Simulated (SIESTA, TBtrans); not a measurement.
**Green-function transport: 1 layer of graphene between Cu(111) leads, 2.1 Å off each face, first of a series**

Aim: the trend of the conductance over a series that starts from 1 layer of graphene between Cu(111) leads, 2.1 Å off each face. The current runs along the third cell vector; the first and last atoms are layers of the leads.

Main program and level: SIESTA 5.4.2 and TBtrans 5.4.2; PBE, numerical atomic orbitals (DZP), PseudoDojo norm-conserving files converted to PSML; Green functions with half-infinite leads, in the first sound run; inputs show where later runs differ.

Report form: the programs' logs are mostly left out.

In doubt: a PseudoDojo file used here is known to give poor structures and forces, which bears on pressures, cells, forces and phonons.

## Step 1: The starting structure

The cell holds 15 atoms: 13 Cu and 2 C. Its edges and angles: a = 2.574 Å, b = 2.574 Å, c = 29.419 Å, α = 90.0°, β = 90.0°, γ = 60.0°. Regions: left electrode layer, 3 atoms (3 Cu); scattering region, 9 atoms (7 Cu and 2 C); right electrode layer, 3 atoms (3 Cu). The structure's axis is c.

Structure file:

```cif
data_structure
_symmetry_space_group_name_H-M 'P 1'
_symmetry_Int_Tables_number 1
_cell_length_a 2.5739
_cell_length_b 2.5739
_cell_length_c 29.4187
_cell_angle_alpha 90.000
_cell_angle_beta 90.000
_cell_angle_gamma 60.000
_cell_volume 168.78
loop_
_atom_site_label
_atom_site_type_symbol
_atom_site_fract_x
_atom_site_fract_y
_atom_site_fract_z
_atom_site_occupancy
Cu1 Cu 0.00000 0.00000 0.03572 1
Cu2 Cu 0.33333 0.33333 0.10715 1
Cu3 Cu 0.66667 0.66667 0.17859 1
Cu4 Cu 0.00000 0.00000 0.25003 1
Cu5 Cu 0.33333 0.33333 0.32146 1
Cu6 Cu 0.66667 0.66667 0.39290 1
C7 C 0.66667 0.66667 0.46428 1
C8 C 0.00000 0.00000 0.46428 1
Cu9 Cu 0.66667 0.66667 0.53567 1
Cu10 Cu 0.00000 0.00000 0.60710 1
Cu11 Cu 0.33333 0.33333 0.67854 1
Cu12 Cu 0.66667 0.66667 0.74997 1
Cu13 Cu 0.00000 0.00000 0.82141 1
Cu14 Cu 0.33333 0.33333 0.89285 1
Cu15 Cu 0.66667 0.66667 0.96428 1
```

## Step 2: Bulk run of the lead

First the electrode alone: a periodic run of one principal layer, saved for the self-energies. Its Fermi level is the reference for all that follows.

The input, ELEC.fdf:

```
SystemLabel ELEC
NumberOfAtoms 3
NumberOfSpecies 2
%block ChemicalSpeciesLabel
  1 29 Cu
  2 6 C
%endblock ChemicalSpeciesLabel
LatticeConstant 1.0 Ang
%block LatticeVectors
  2.573869 0.000000 0.000000
  1.286934 2.229036 0.000000
  0.000000 0.000000 6.304665
%endblock LatticeVectors
AtomicCoordinatesFormat Ang
%block AtomicCoordinatesAndAtomicSpecies
  0.000000 0.000000 1.050777 1
  1.286934 0.743012 3.152332 1
  2.573869 1.486024 5.253887 1
%endblock AtomicCoordinatesAndAtomicSpecies
XC.Functional GGA
XC.Authors PBE
PAO.BasisSize DZP
PAO.EnergyShift 0.01 Ry
PAO.SplitNorm 0.15
Mesh.Cutoff 300 Ry
ElectronicTemperature 300 K
Spin non-polarized
MaxSCFIterations 200
SCF.MustConverge true
SCF.DM.Tolerance 0.0001
SCF.H.Tolerance 0.001 eV
SCF.Mixer.Method Pulay
SCF.Mixer.Weight 0.05
SCF.Mixer.History 10
WriteMullikenPop 1
%block kgrid.MonkhorstPack
  10 0 0 0.0
  0 10 0 0.0
  0 0 16 0.0
%endblock kgrid.MonkhorstPack
Diag.ParallelOverK true
TS.HS.Save true
TS.DE.Save true
```

The run is started by

```sh
> OMP_NUM_THREADS=1 mpirun -n 4 siesta ELEC.fdf > s0.lead.out
```

Elapsed: 11 s, on 4 MPI ranks of Arm Neoverse V2, shared host; peak memory 0.65 GiB.

Numbers from this step:

| Item | Value |
| --- | --- |
| free energy | -15474.9949 eV |
| Fermi energy | -1.013 eV |
| orbitals | 57 |
| largest coupling past the next principal layer | 0 eV |

SIESTA lists orbital radii in bohr. The longest on the lead's atoms, 6.29 bohr, is 3.33 Å, so two such orbitals overlap up to 6.66 Å; the nearest atoms of layers two apart are 8.54 Å apart. The projectors of the pseudopotentials let the Hamiltonian reach a little farther than the overlap.

A principal layer may touch only the next one. The stored Hamiltonian has no element past the next layer.

## Step 3: Self-consistent junction, 0 V, 15 atoms, case layers 1

This step: PBE, numerical atomic orbitals (DZP), PseudoDojo norm-conserving files converted to PSML; periodic run of the junction (SIESTA 5.4.2).

The junction runs as a periodic cell, and its Hamiltonian is saved for the transmission.

The input, DEV.fdf:

```
SystemLabel DEV
NumberOfAtoms 15
NumberOfSpecies 2
%block ChemicalSpeciesLabel
  1 29 Cu
  2 6 C
%endblock ChemicalSpeciesLabel
LatticeConstant 1.0 Ang
%block LatticeVectors
  2.573869 0.000000 0.000000
  1.286934 2.229036 0.000000
  0.000000 0.000000 29.418660
%endblock LatticeVectors
AtomicCoordinatesFormat Ang
%block AtomicCoordinatesAndAtomicSpecies
  0.000000 0.000000 1.050777 1
  1.286934 0.743012 3.152332 1
  2.573869 1.486024 5.253887 1
  0.000000 0.000000 7.355442 1
  1.286934 0.743012 9.456997 1
  2.573869 1.486024 11.558552 1
  2.573869 1.486024 13.658552 2
  0.000000 0.000000 13.658552 2
  2.573869 1.486024 15.758552 1
  0.000000 0.000000 17.860107 1
  1.286934 0.743012 19.961662 1
  2.573869 1.486024 22.063217 1
  0.000000 0.000000 24.164772 1
  1.286934 0.743012 26.266327 1
  2.573869 1.486024 28.367882 1
%endblock AtomicCoordinatesAndAtomicSpecies
XC.Functional GGA
XC.Authors PBE
PAO.BasisSize DZP
PAO.EnergyShift 0.01 Ry
PAO.SplitNorm 0.15
Mesh.Cutoff 300 Ry
ElectronicTemperature 300 K
Spin non-polarized
MaxSCFIterations 200
SCF.MustConverge true
SCF.DM.Tolerance 0.0001
SCF.H.Tolerance 0.001 eV
SCF.Mixer.Method Pulay
SCF.Mixer.Weight 0.05
SCF.Mixer.History 10
WriteMullikenPop 1
%block kgrid.MonkhorstPack
  10 0 0 0.0
  0 10 0 0.0
  0 0 2 0.0
%endblock kgrid.MonkhorstPack
%block TS.Elecs
  Left
  Right
%endblock TS.Elecs
%block TS.Elec.Left
  HS ELEC.TSHS
  DM-init bulk
  chemical-potential Left
  semi-inf-direction -A3
  electrode-position 1
  bulk true
  Eta 0.0001 eV
  Out-of-core true
  tbt.Out-of-core false
%endblock TS.Elec.Left
%block TS.Elec.Right
  HS ELEC.TSHS
  DM-init bulk
  chemical-potential Right
  semi-inf-direction +A3
  electrode-position end -1
  bulk true
  Eta 0.0001 eV
  Out-of-core true
  tbt.Out-of-core false
%endblock TS.Elec.Right
%block TS.ChemPots
  Left
  Right
%endblock TS.ChemPots
%block TS.ChemPot.Left
  mu V/2
  contour.eq
    begin
      C-Left
      T-Left
    end
%endblock TS.ChemPot.Left
%block TS.Contour.C-Left
  part circle
  from -130.0 eV + V/2 to -10 kT + V/2
  points 40
  method g-legendre
%endblock TS.Contour.C-Left
%block TS.Contour.T-Left
  part tail
  from prev to inf
  points 10
  method g-fermi
%endblock TS.Contour.T-Left
%block TS.ChemPot.Right
  mu -V/2
  contour.eq
    begin
      C-Right
      T-Right
    end
%endblock TS.ChemPot.Right
%block TS.Contour.C-Right
  part circle
  from -130.0 eV - V/2 to -10 kT - V/2
  points 40
  method g-legendre
%endblock TS.Contour.C-Right
%block TS.Contour.T-Right
  part tail
  from prev to inf
  points 10
  method g-fermi
%endblock TS.Contour.T-Right
TS.Elecs.Neglect.Principal true
TS.Contours.Eq.Pole 2.5 eV
%block TS.Contours.nEq
  neq
%endblock TS.Contours.nEq
%block TS.Contour.nEq.neq
  part line
  from -|V|/2 - 5 kT to |V|/2 + 5 kT
  delta 0.02 eV
  method mid-rule
%endblock TS.Contour.nEq.neq
Diag.ParallelOverK true
SaveElectrostaticPotential true
DM.UseSaveDM true
SolutionMethod diagon
TS.HS.Save true
```

The run is started by

```sh
> OMP_NUM_THREADS=1 mpirun -n 4 siesta DEV.fdf > s0.scf0.out
```

Run time: 69 s. Hardware: 4 MPI ranks; peak memory 0.84 GiB.

Numbers from this step:

- free energy: -67384.1804 eV
- Fermi energy: -1.145 eV
- orbitals: 273
- lead step: 0.007931 eV

This run is periodic; the leads' self-energies come in only at the next step. Counted from each run's Fermi level, the end layer's on-site energies lie 0.0079 eV from those of the bulk electrode, a small step on average. The largest force on an atom between the electrode layers is 1.3 eV/Å, so this geometry lies well off its minimum at this level.

## Step 4: Transmission at zero bias, 15 atoms, case layers 1

This step: PBE, numerical atomic orbitals (DZP), PseudoDojo norm-conserving files converted to PSML; Hamiltonian of the periodic cell between leads' self-energies (TBtrans 5.4.2).

With the Hamiltonian fixed, the transmission follows on an energy grid along the real axis; no further self-consistency is needed.

The input, TBT.fdf:

```
TS.Voltage 0 eV
TBT.HS DEV.TSHS
%block TBT.k
  20 0 0 0.0
  0 20 0 0.0
  0 0 1 0.0
%endblock TBT.k
%block TBT.Contour.line
  from -1.02 eV to 1.02 eV
  delta 0.04 eV
  method mid-rule
%endblock TBT.Contour.line
TBT.T.Bulk true
TBT.DOS.Gf true
TBT.T.Eig 0
TBT.Elecs.Eta 0.0001 eV
%include DEV.fdf
```

The run is started by

```sh
> OMP_NUM_THREADS=1 mpirun -n 4 tbtrans TBT.fdf > s0.tbt0.out
```

Wall time 53 s (4 MPI ranks); peak memory 0.19 GiB.

This step gave:

| Quantity | Value |
| --- | --- |
| transmission at the Fermi level | 0.3228 |
| open channels of the lead | 0.8022 |
| conductance | 0.3230 G₀ |
| conductance per area | 4.36e14 S/m² |
| thermopower | 0.7357 μV/K |

One spin. The transmission by energy, zero at the Fermi level:

energy (eV), transmission and a bar from the least value:
```
   -1.000      0.274 
   -0.920      0.275 
   -0.800      0.276 #
   -0.720      0.276 
   -0.600      0.279 #
   -0.520      0.280 #
   -0.440      0.293 ####
   -0.320      0.325 ###########
   -0.240      0.333 ############
   -0.160      0.331 ############
   -0.040      0.324 ##########
    0.000      0.323 ##########
    0.040      0.322 ##########
    0.160      0.320 ##########
    0.240      0.320 ##########
    0.320      0.321 ##########
    0.440      0.325 ###########
    0.520      0.330 ############
    0.600      0.340 ##############
    0.720      0.366 ###################
    0.800      0.385 #######################
    0.920      0.409 ############################
    1.000      0.419 ##############################
```

At the mean Fermi level; k in fractions of b1, b2. Transmission by k, the first 40 of 202 rows:

| k1 | k2 | weight | t |
| --- | --- | --- | --- |
| -0.45 | 1.55e-17 | 0.005 | 0.8509 |
| -0.4 | 3.71e-17 | 0.005 | 0.0877 |
| -0.35 | -1.19e-17 | 0.005 | 0.4247 |
| -0.3 | 1.07e-17 | 0.005 | 0.5255 |
| -0.25 | -3.99e-18 | 0.005 | 0.5194 |
| -0.2 | 1.86e-17 | 0.005 | 0.446 |
| -0.15 | 5.33e-18 | 0.005 | 0.2971 |
| -0.1 | 9.29e-18 | 0.005 | 0.05315 |
| -0.05 | 4.64e-18 | 0.005 | 1.27e-10 |
| 0 | 0 | 0.0025 | 6.33e-11 |
| 0.5 | 7.98e-18 | 0.0025 | 0.5941 |
| -0.45 | 0.05 | 0.005 | 0.7119 |
| -0.4 | 0.05 | 0.005 | 0.09539 |
| -0.35 | 0.05 | 0.005 | 0.2839 |
| -0.3 | 0.05 | 0.005 | 0.4904 |
| -0.25 | 0.05 | 0.005 | 0.5317 |
| -0.2 | 0.05 | 0.005 | 0.496 |
| -0.15 | 0.05 | 0.005 | 0.3968 |
| -0.1 | 0.05 | 0.005 | 0.2214 |
| -0.05 | 0.05 | 0.005 | 5.01e-9 |
| 0 | 0.05 | 0.005 | 1.27e-10 |
| 0.05 | 0.05 | 0.005 | 1.27e-10 |
| 0.1 | 0.05 | 0.005 | 5.01e-9 |
| 0.15 | 0.05 | 0.005 | 0.2214 |
| 0.2 | 0.05 | 0.005 | 0.3968 |
| 0.25 | 0.05 | 0.005 | 0.496 |
| 0.3 | 0.05 | 0.005 | 0.5317 |
| 0.35 | 0.05 | 0.005 | 0.4904 |
| 0.4 | 0.05 | 0.005 | 0.2838 |
| 0.45 | 0.05 | 0.005 | 0.09569 |
| 0.5 | 0.05 | 0.005 | 0.7114 |
| -0.45 | 0.1 | 0.005 | 0.06176 |
| -0.4 | 0.1 | 0.005 | 0.9584 |
| -0.35 | 0.1 | 0.005 | 0.05199 |
| -0.3 | 0.1 | 0.005 | 0.4007 |
| -0.25 | 0.1 | 0.005 | 0.5178 |
| -0.2 | 0.1 | 0.005 | 0.5275 |
| -0.15 | 0.1 | 0.005 | 0.478 |
| -0.1 | 0.1 | 0.005 | 0.3756 |
| -0.05 | 0.1 | 0.005 | 0.2214 |

Mulliken DOS an atom, one spin over height of the atomic layer and energy from the Fermi level.

Ten even steps from '0' (0.014 states/eV) to '9' (0.296 states/eV), each cell a mean:
```
34313433
44313443
54313454
54313465
53303456
33303344
33303233
33303233
33303333
33303344
43303444
44304443
55404664
76404687
55737555
33414344
33203444
34303444
45303544
68304864
99304998
56203555
```
Columns: height of the atomic layer (Å) from 7.36 to 22.1; rows upwards: energy from the Fermi level (eV) from -1 to 1.

One spin. Table of open channels of the lead by energy, zero at the Fermi level:

energy (eV), open channels of the lead and a bar from the least value:
```
   -1.000      0.617 
   -0.960      0.652 #####
   -0.880      0.682 ########
   -0.840      0.682 ########
   -0.800      0.682 ########
   -0.720      0.712 ############
   -0.680      0.712 ############
   -0.640      0.712 ############
   -0.560      0.712 ############
   -0.520      0.697 ##########
   -0.440      0.727 ##############
   -0.400      0.727 ##############
   -0.360      0.727 ##############
   -0.280      0.787 ######################
   -0.240      0.802 ########################
   -0.200      0.802 ########################
   -0.120      0.802 ########################
   -0.080      0.802 ########################
   -0.040      0.802 ########################
    0.000      0.802 ########################
    0.040      0.802 ########################
    0.080      0.802 ########################
    0.120      0.802 ########################
    0.200      0.787 ######################
    0.240      0.787 ######################
    0.280      0.787 ######################
    0.360      0.787 ######################
    0.400      0.787 ######################
    0.440      0.817 ##########################
    0.520      0.817 ##########################
    0.560      0.817 ##########################
    0.640      0.847 ##############################
    0.680      0.847 ##############################
    0.720      0.847 ##############################
    0.800      0.847 ##############################
    0.840      0.847 ##############################
    0.880      0.847 ##############################
    0.960      0.832 ############################
    1.000      0.832 ############################
```

One spin; device region. The density of states, device by energy, zero at the Fermi level; read off at these points:

| energy (eV) | density of states, device (states/eV) |
| --- | --- |
| -1.000 | 1.03 |
| -0.960 | 1.10 |
| -0.880 | 1.94 |
| -0.840 | 1.77 |
| -0.800 | 1.32 |
| -0.720 | 1.07 |
| -0.680 | 1.01 |
| -0.640 | 0.966 |
| -0.560 | 0.896 |
| -0.520 | 0.864 |
| -0.440 | 0.886 |
| -0.400 | 0.866 |
| -0.360 | 2.19 |
| -0.280 | 1.26 |
| -0.240 | 1.59 |
| -0.200 | 1.39 |
| -0.120 | 1.11 |
| -0.080 | 1.03 |
| -0.040 | 0.994 |
| 0.000 | 0.965 |
| 0.040 | 0.945 |
| 0.080 | 0.917 |
| 0.120 | 0.897 |
| 0.200 | 0.864 |
| 0.240 | 0.850 |
| 0.280 | 0.837 |
| 0.360 | 0.816 |
| 0.400 | 0.807 |
| 0.440 | 0.863 |
| 0.520 | 0.881 |
| 0.560 | 0.880 |
| 0.640 | 1.19 |
| 0.680 | 1.18 |
| 0.720 | 1.14 |
| 0.800 | 1.07 |
| 0.840 | 1.04 |
| 0.880 | 1.02 |
| 0.960 | 0.973 |
| 1.000 | 0.951 |

The conductance is 0.323 G0. By hand: With G0 = 2e²/h = 77.48 µS, G = 0.323 × 77.48 µS = 25.0 µS, a resistance of 40.0 kΩ a cell. Mott's formula S = −(π²k²T/3e) d ln T/dE has the factor 7.33 µV/K × eV at 300 K; T(−0.05 eV) = 0.3246 and T(+0.05 eV) = 0.3214 give a slope of -0.0977 per eV and S ≈ 0.716 µV/K, against 0.736 from the full integral. Per area that is a resistance of 0.00229 Ω µm², or 1.37 fΩ m² once the contact resistance of the lead's 0.8022 channels (thermal mean) is taken off.

## Step 5: Self-consistent junction, 0 V, 18 atoms, case layers 2

This step: PBE, numerical atomic orbitals (DZP), PseudoDojo norm-conserving files converted to PSML; periodic run of the junction (SIESTA 5.4.2).

System of this step: 2 layers of graphene between Cu(111) leads, 2.1 Å off each face. The cell holds 18 atoms: 14 Cu and 4 C. Its edges and angles: a = 2.574 Å, b = 2.574 Å, c = 34.850 Å, α = 90.0°, β = 90.0°, γ = 60.0°. Regions: left electrode layer, 3 atoms (3 Cu); scattering region, 12 atoms (8 Cu and 4 C); right electrode layer, 3 atoms (3 Cu). The structure's axis is c.

Changed here: layers 2.

Changes to DEV.fdf since step 3:

```diff
@@ -1,3 +1,3 @@
 SystemLabel DEV
-NumberOfAtoms 15
+NumberOfAtoms 18
 NumberOfSpecies 2
@@ -11,3 +11,3 @@
   1.286934 2.229036 0.000000
-  0.000000 0.000000 29.418660
+  0.000000 0.000000 34.850215
 %endblock LatticeVectors
@@ -23,9 +23,12 @@
   0.000000 0.000000 13.658552 2
-  2.573869 1.486024 15.758552 1
-  0.000000 0.000000 17.860107 1
-  1.286934 0.743012 19.961662 1
-  2.573869 1.486024 22.063217 1
-  0.000000 0.000000 24.164772 1
-  1.286934 0.743012 26.266327 1
-  2.573869 1.486024 28.367882 1
+  1.286934 0.743012 16.988552 2
+  2.573869 1.486024 16.988552 2
+  1.286934 0.743012 19.088552 1
+  2.573869 1.486024 21.190107 1
+  0.000000 0.000000 23.291662 1
+  1.286934 0.743012 25.393217 1
+  2.573869 1.486024 27.494772 1
+  0.000000 0.000000 29.596327 1
+  1.286934 0.743012 31.697882 1
+  2.573869 1.486024 33.799437 1
 %endblock AtomicCoordinatesAndAtomicSpecies
```

The run is started by

```sh
> OMP_NUM_THREADS=1 mpirun -n 4 siesta DEV.fdf > s1.scf0.out
```

Elapsed: 1.9 min, on 4 MPI ranks; peak memory 0.89 GiB.

Counted from each run's Fermi level, the end layer's on-site energies lie 0.035 eV from those of the bulk electrode, a small step on average. The largest force on an atom between the electrode layers is 1.0 eV/Å, so this geometry lies well off its minimum at this level.

## Step 6: Transmission at zero bias, 18 atoms, case layers 2

This step: PBE, numerical atomic orbitals (DZP), PseudoDojo norm-conserving files converted to PSML; Hamiltonian of the periodic cell between leads' self-energies (TBtrans 5.4.2).

TBT.fdf is that of step 4.

The run is started by

```sh
> OMP_NUM_THREADS=1 mpirun -n 4 tbtrans TBT.fdf > s1.tbt0.out
```

Run time: 55 s. Hardware: 4 MPI ranks; peak memory 0.2 GiB.

One spin. Transmission against energy, zero at the Fermi level:

| energy (eV) | transmission |
| --- | --- |
| -1.000 | 0.0107 |
| -0.960 | 0.0111 |
| -0.880 | 0.0114 |
| -0.840 | 0.0116 |
| -0.800 | 0.0122 |
| -0.720 | 0.0150 |
| -0.680 | 0.0156 |
| -0.640 | 0.0164 |
| -0.560 | 0.0189 |
| -0.520 | 0.0205 |
| -0.440 | 0.0265 |
| -0.400 | 0.0289 |
| -0.360 | 0.0304 |
| -0.320 | 0.0309 |
| -0.280 | 0.0306 |
| -0.240 | 0.0299 |
| -0.200 | 0.0291 |
| -0.120 | 0.0268 |
| -0.080 | 0.0258 |
| -0.040 | 0.0251 |
| 0.000 | 0.0244 |
| 0.040 | 0.0238 |
| 0.080 | 0.0233 |
| 0.120 | 0.0229 |
| 0.200 | 0.0226 |
| 0.240 | 0.0228 |
| 0.280 | 0.0232 |
| 0.360 | 0.0244 |
| 0.400 | 0.0252 |
| 0.440 | 0.0262 |
| 0.520 | 0.0284 |
| 0.560 | 0.0297 |
| 0.640 | 0.0339 |
| 0.680 | 0.0365 |
| 0.720 | 0.0389 |
| 0.800 | 0.0429 |
| 0.840 | 0.0446 |
| 0.880 | 0.0464 |
| 0.960 | 0.0505 |
| 1.000 | 0.0533 |

The conductance is 0.0245 G0, 0.076 times that of the case layers 1. The thermopower is positive, since T(E) falls through the Fermi level. By hand: Mott's formula S = −(π²k²T/3e) d ln T/dE has the factor 7.33 µV/K × eV at 300 K; T(−0.05 eV) = 0.02527 and T(+0.05 eV) = 0.02366 give a slope of -0.656 per eV and S ≈ 4.81 µV/K, against 4.85 from the full integral. Per area that is a resistance of 0.0303 Ω µm².

## Step 7: The junction at zero bias, 19 atoms, case layers 3

This step: PBE, numerical atomic orbitals (DZP), PseudoDojo norm-conserving files converted to PSML; periodic run of the junction (SIESTA 5.4.2).

System of this step: 3 layers of graphene between Cu(111) leads, 2.1 Å off each face. The cell holds 19 atoms: 13 Cu and 6 C. Cell: a = 2.574 Å, b = 2.574 Å, c = 36.079 Å, α = 90.0°, β = 90.0°, γ = 60.0°. Regions: left electrode layer, 3 atoms (3 Cu); scattering region, 13 atoms (7 Cu and 6 C); right electrode layer, 3 atoms (3 Cu). The structure's axis is c.

Changed here: layers 3.

Changes to DEV.fdf since step 5:

```diff
@@ -1,3 +1,3 @@
 SystemLabel DEV
-NumberOfAtoms 18
+NumberOfAtoms 19
 NumberOfSpecies 2
@@ -11,3 +11,3 @@
   1.286934 2.229036 0.000000
-  0.000000 0.000000 34.850215
+  0.000000 0.000000 36.078660
 %endblock LatticeVectors
@@ -25,10 +25,11 @@
   2.573869 1.486024 16.988552 2
-  1.286934 0.743012 19.088552 1
-  2.573869 1.486024 21.190107 1
-  0.000000 0.000000 23.291662 1
-  1.286934 0.743012 25.393217 1
-  2.573869 1.486024 27.494772 1
-  0.000000 0.000000 29.596327 1
-  1.286934 0.743012 31.697882 1
-  2.573869 1.486024 33.799437 1
+  2.573869 1.486024 20.318552 2
+  0.000000 0.000000 20.318552 2
+  2.573869 1.486024 22.418552 1
+  0.000000 0.000000 24.520107 1
+  1.286934 0.743012 26.621662 1
+  2.573869 1.486024 28.723217 1
+  0.000000 0.000000 30.824772 1
+  1.286934 0.743012 32.926327 1
+  2.573869 1.486024 35.027882 1
 %endblock AtomicCoordinatesAndAtomicSpecies
```

The run is started by

```sh
> OMP_NUM_THREADS=1 mpirun -n 4 siesta DEV.fdf > s2.scf0.out
```

Elapsed: 2 min, on 4 MPI ranks; peak memory 0.9 GiB.

Counted from each run's Fermi level, the end layer's on-site energies lie 0.018 eV from those of the bulk electrode, a small step on average. The largest force on an atom between the electrode layers is 1.0 eV/Å, so this geometry lies well off its minimum at this level.

(Part 1 of 2 ends here.)

[Logs are printed without paths, hosts, clocks, repeated set-up lines and the standing remarks that a program may print on its own settings, such as how far it seeks lower states.]

[Hosts, paths, dates, database ids (printed as entryN), source tags and the programs' standing remarks are cut or masked in the printed files.]
